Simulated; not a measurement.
Computed results, one entry a study.

```xyz
9
Lattice="5.431 0.000 0.000 0.000 2.715 0.000 0.000 0.000 24.874" Properties=species:S:1:pos:R:3 subject="Simulated STM of Ir(100)-(2x1)-Mn, hollow site" method="plane-wave DFT, PBEsol, built-in PAW; Tersoff-Hamann images (and 1 further level or step)" program="unnamed code" settings_of_one_run="cutoff 420 eV, 12×22×1 k-mesh, Fermi-Dirac occupations, smearing width 0.05 eV, collinear spin, surface Ir(100)-(2x1)-Mn, hollow site, biases (-0.05, -0.4, -1.2, 0.05, 0.4, 1.2) V, heights (2.5, 4) Å, PAW set soft 2, starting moments 0 0 0 0 0 0 0 0 3.5 μB" cost="4 runs, 13 min in all on 4 threads of Arm Neoverse V1, shared host (the runs of this entry)" notes="The run is spin-polarised, with a total moment of 3.82 μB a cell (absolute 4.57). The program’s warnings: xc potential rough in thin density. Windows of 0.1 eV or less hold few states of the mesh, so their images are sensitive to sampling. The in-plane cell was held at the value typed in, not relaxed. Spin-orbit coupling is left out, which matters for the bands of elements this heavy." work_function="3.90 eV" filled_states_sample_bias_minus_0p05_v_setpoint_the_mean_density_at_2p5_a="corrugation 1.1 Å, highest 1.4 Å off the nearest upper atom (Mn)" filled_states_sample_bias_minus_0p05_v_setpoint_the_mean_density_at_4_a="corrugation 0.49 Å, highest 1.4 Å off the nearest upper atom (Mn)" filled_states_sample_bias_minus_0p4_v_setpoint_the_mean_density_at_2p5_a="corrugation 1.2 Å, highest 1.4 Å off the nearest upper atom (Mn)" filled_states_sample_bias_minus_0p4_v_setpoint_the_mean_density_at_4_a="corrugation 0.60 Å, highest 1.4 Å off the nearest upper atom (Mn)" filled_states_sample_bias_minus_1p2_v_setpoint_the_mean_density_at_2p5_a="corrugation 1.3 Å, highest over Mn" filled_states_sample_bias_minus_1p2_v_setpoint_the_mean_density_at_4_a="corrugation 0.69 Å, highest over Mn" empty_states_sample_bias_plus_0p05_v_setpoint_the_mean_density_at_4_a="corrugation 0.73 Å, highest 1.4 Å off the nearest upper atom (Mn)" empty_states_sample_bias_plus_0p4_v_setpoint_the_mean_density_at_4_a="corrugation 0.69 Å, highest 1.4 Å off the nearest upper atom (Mn)" empty_states_sample_bias_plus_1p2_v_setpoint_the_mean_density_at_4_a="corrugation 0.70 Å, highest 1.4 Å off the nearest upper atom (Mn)"
Ir    1.358    1.358    8.500
Ir    4.073    1.358    8.500
Ir    0.000    0.000   10.420
Ir    2.715    0.000   10.420
Ir    1.358    1.358   12.343
Ir    4.073    1.358   12.313
Ir   -0.042    0.000   14.234
Ir    2.757    0.000   14.234
Mn    1.358    1.358   15.835
```

[Logs are printed without paths, hosts, clocks, repeated set-up lines and the standing remarks that a program may print on its own settings, such as how far it seeks lower states.]

[Hosts, paths, dates, database ids (printed as entryN), source tags and the programs' standing remarks are cut or masked in the printed files.]
